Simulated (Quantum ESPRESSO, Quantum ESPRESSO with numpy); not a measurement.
Entries from a set of simulations; values are calculated unless marked as measured.

```
What limits the mobility in KAgCl2 (invented, started as alpha-NaFeO2)
1.0
     2.11548    1.22137    6.71304
    -2.11548    1.22137    6.71304
     0.00000   -2.44274    6.71304
K Ag Cl
1 1 2
Direct
  0.00000 0.00000 0.00000
  0.50000 0.50000 0.50000
  0.23841 0.23841 0.23841
  0.76159 0.76159 0.76159
# method: DFT PBE, scalar-relativistic, plane waves, GBRV ultrasoft pseudopotentials
# program: Quantum ESPRESSO 7.5 and Quantum ESPRESSO with numpy post-processing
# settings of one run: cutoff 40 Ry, 6×6×6 k-mesh, fixed occupations, acoustic sum rule “simple”, q direction (0, 0, 1)
# notes: The structure was built from a prototype and need not be the compound’s stable phase. The continuum model cannot tell whether a carrier traps itself on a few atoms, as holes do in many halides and oxides. These are closed-form models on parabolic, isotropic bands, good for trends. They leave out intervalley, optical deformation and piezoelectric scattering, so where polar coupling is weak the mobilities can be several times too high, for holes up to ten times. Semilocal functionals usually give gaps that are too small, and light masses that are too light along with them. Spin–orbit coupling is left out, which can shift and split bands of the heavier elements. The structure was built on a prototype and is not known to exist; its stability against other structures was not tested.
# electron polaron: α = 3.1, binding 74.3 meV, Hellwarth mobility (polar modes) 17.7 cm²/Vs at 300 K
# hole polaron: α = 8.98, binding 263 meV, Hellwarth mobility (polar modes) 0.168 cm²/Vs at 300 K
# electron hydrogenic level: 64.2 meV, effective-mass donor or acceptor, conductivity mass and static constant
# electron bohr radius: 12.3 Å
```

Wall times in the study that this comes from, which may hold more runs than are used here (PBE, KAgCl2, 4 atoms, cutoff 40 Ry), on shared hosts:

| program | run | k-mesh | dense mesh | hardware | runs | wall time |
| --- | --- | --- | --- | --- | --- | --- |
| Quantum ESPRESSO's pw.x | SCF | 6×6×6 | – | 4 MPI ranks of Intel Xeon Platinum 8559C (Emerald Rapids) | 2 | 25 to 39 s each |
| Quantum ESPRESSO's pw.x | cell relaxation | 6×6×6 | – | 4 MPI ranks of Intel Xeon Platinum 8559C (Emerald Rapids) | 1 | 7.8 min |
| Quantum ESPRESSO's pw.x | states at fixed density | 12×12×12 | 12×12×12 | 4 MPI ranks of Intel Xeon Platinum 8559C (Emerald Rapids) | 1 | 2.1 min |
| Quantum ESPRESSO's pw.x | bands at fixed density | – | – | 4 MPI ranks of Intel Xeon Platinum 8559C (Emerald Rapids) | 6 | 4.1 s to 1.8 min each |
| Quantum ESPRESSO's pw.x | relaxation of atoms | 6×6×6 | – | 4 MPI ranks of Intel Xeon Platinum 8559C (Emerald Rapids) | 4 | 23 s to 2.1 min each |
| Quantum ESPRESSO's ph.x | phonons by linear response | 6×6×6 | – | 4 MPI ranks of Intel Xeon Platinum 8559C (Emerald Rapids) | 1 | 20 min |
| Quantum ESPRESSO's dynmat.x | zone-centre modes, IR and Raman | 6×6×6 | – | 1 thread of Intel Xeon Platinum 8559C (Emerald Rapids) | 3 | 0.55 to 0.56 s each |

Each time is that of one step. Some steps read the files of earlier runs, which need not all be listed here.

[Launcher and loader lines and one remark on files are left out of these logs.]

[Logs are printed without paths, hosts, clocks, repeated set-up lines and the standing remarks that a program may print on its own settings, such as how far it seeks lower states.]

[Hosts, paths, dates, database ids (printed as entryN), source tags and the programs' standing remarks are cut or masked in the printed files.]
